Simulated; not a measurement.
The system is 1 ML Co on Re(0001), hcp site, 2 substrate layers.

The cell holds 3 atoms: 2 Re and 1 Co. Its edges and angles: a = 2.761 Å, b = 2.761 Å, c = 18.322 Å, α = 90.0°, β = 90.0°, γ = 120.0°. pseudomorphic film on a typed substrate lattice, hard-sphere layer spacings, unrelaxed, 14 A of vacuum. Vacuum lies along c.

```
Re Co
1.0
     2.76080    0.00000    0.00000
    -1.38040    2.39092    0.00000
     0.00000    0.00000   18.32155
Re Co
2 1
Cartesian
  0.0000 0.0000 7.0000
  1.3804 0.7970 9.2291
  0.0000 0.0000 11.3215
```

Level of theory: PBEsol; plane-wave spin-polarised DFT, collinear, PAW, exchange couplings from one run's states; PAW set soft_1. Settings: cutoff 420 eV, 14×14×1 k-mesh, Fermi-Dirac occupations, smearing width 0.1 eV, search for lower states off, 20×20×1 mesh for the sums, bands up to c48, PAW set soft 1, starting moments 0 0 1.6 μB. The run is spin-polarised. Functional: PBEsol. Couplings at constrained moments. Left out of this account: 4 Monte Carlo runs that failed a check (kept pairs that miss the full mean field or do not join the spins in all directions, a cold end out of equilibrium, or a doubtful anisotropy). The program's own search for lower states was off in the run that this rests on.

Adiabatic magnons with no anisotropy gap and no damping.

Q: What does the calculation give for the magnon branches?

Without anisotropy a common turn of all spins costs nothing, so the lowest branch starts at zero at Γ. It rises as q², as in a ferromagnet. The highest branch reaches 158 meV on this path, between K and Γ. No branch goes negative on this path.

The magnon branches at the labelled points (meV):

```tsv
point	branch 1
Γ	0.0
0.55 of the way	95.5
M	141.1
0.55 of the way	151.3
K	155.9
0.45 of the way	118.9
Γ	0.0
```

The magnon branches as a text plot (rows in meV):

```
  154.7 |                           *************
  148.1 |                        ***
  141.5 |                ********                **
  135.0 |              **
  128.4 |
  121.8 |                                          **
  115.2 |            **
  108.6 |
  102.0 |
   95.5 |          **                                **
   88.9 |
   82.3 |
   75.7 |        **                                    **
   69.1 |
   62.5 |
   56.0 |       *
   49.4 |                                                ***
   42.8 |
   36.2 |     **
   29.6 |
   23.0 |                                                   **
   16.5 |   **
    9.9 |
    3.3 |***                                                  ***
         Γ                   M           K                      Γ
```

[Logs and program files are shortened in this print: banners, set-up blocks, solver, clock and traceback lines can be left out without a mark of their own.]

Run time: 2.9 min on 4 threads of Arm Neoverse V1, shared host (SCF, exchange couplings and bands, from a saved state, PBEsol, spin-polarised, CoRe2, 3 atoms, k-mesh 14×14×1, cutoff 420 eV). The earlier runs whose files it reads are not counted.

[Logs are printed without paths, hosts, clocks, repeated set-up lines and the standing remarks that a program may print on its own settings, such as how far it seeks lower states.]

[Hosts, paths, dates, database ids (printed as entryN), source tags and the programs' standing remarks are cut or masked in the printed files.]

[Where a cell is said to come from a database of computed structures, the database is the Materials Project.]
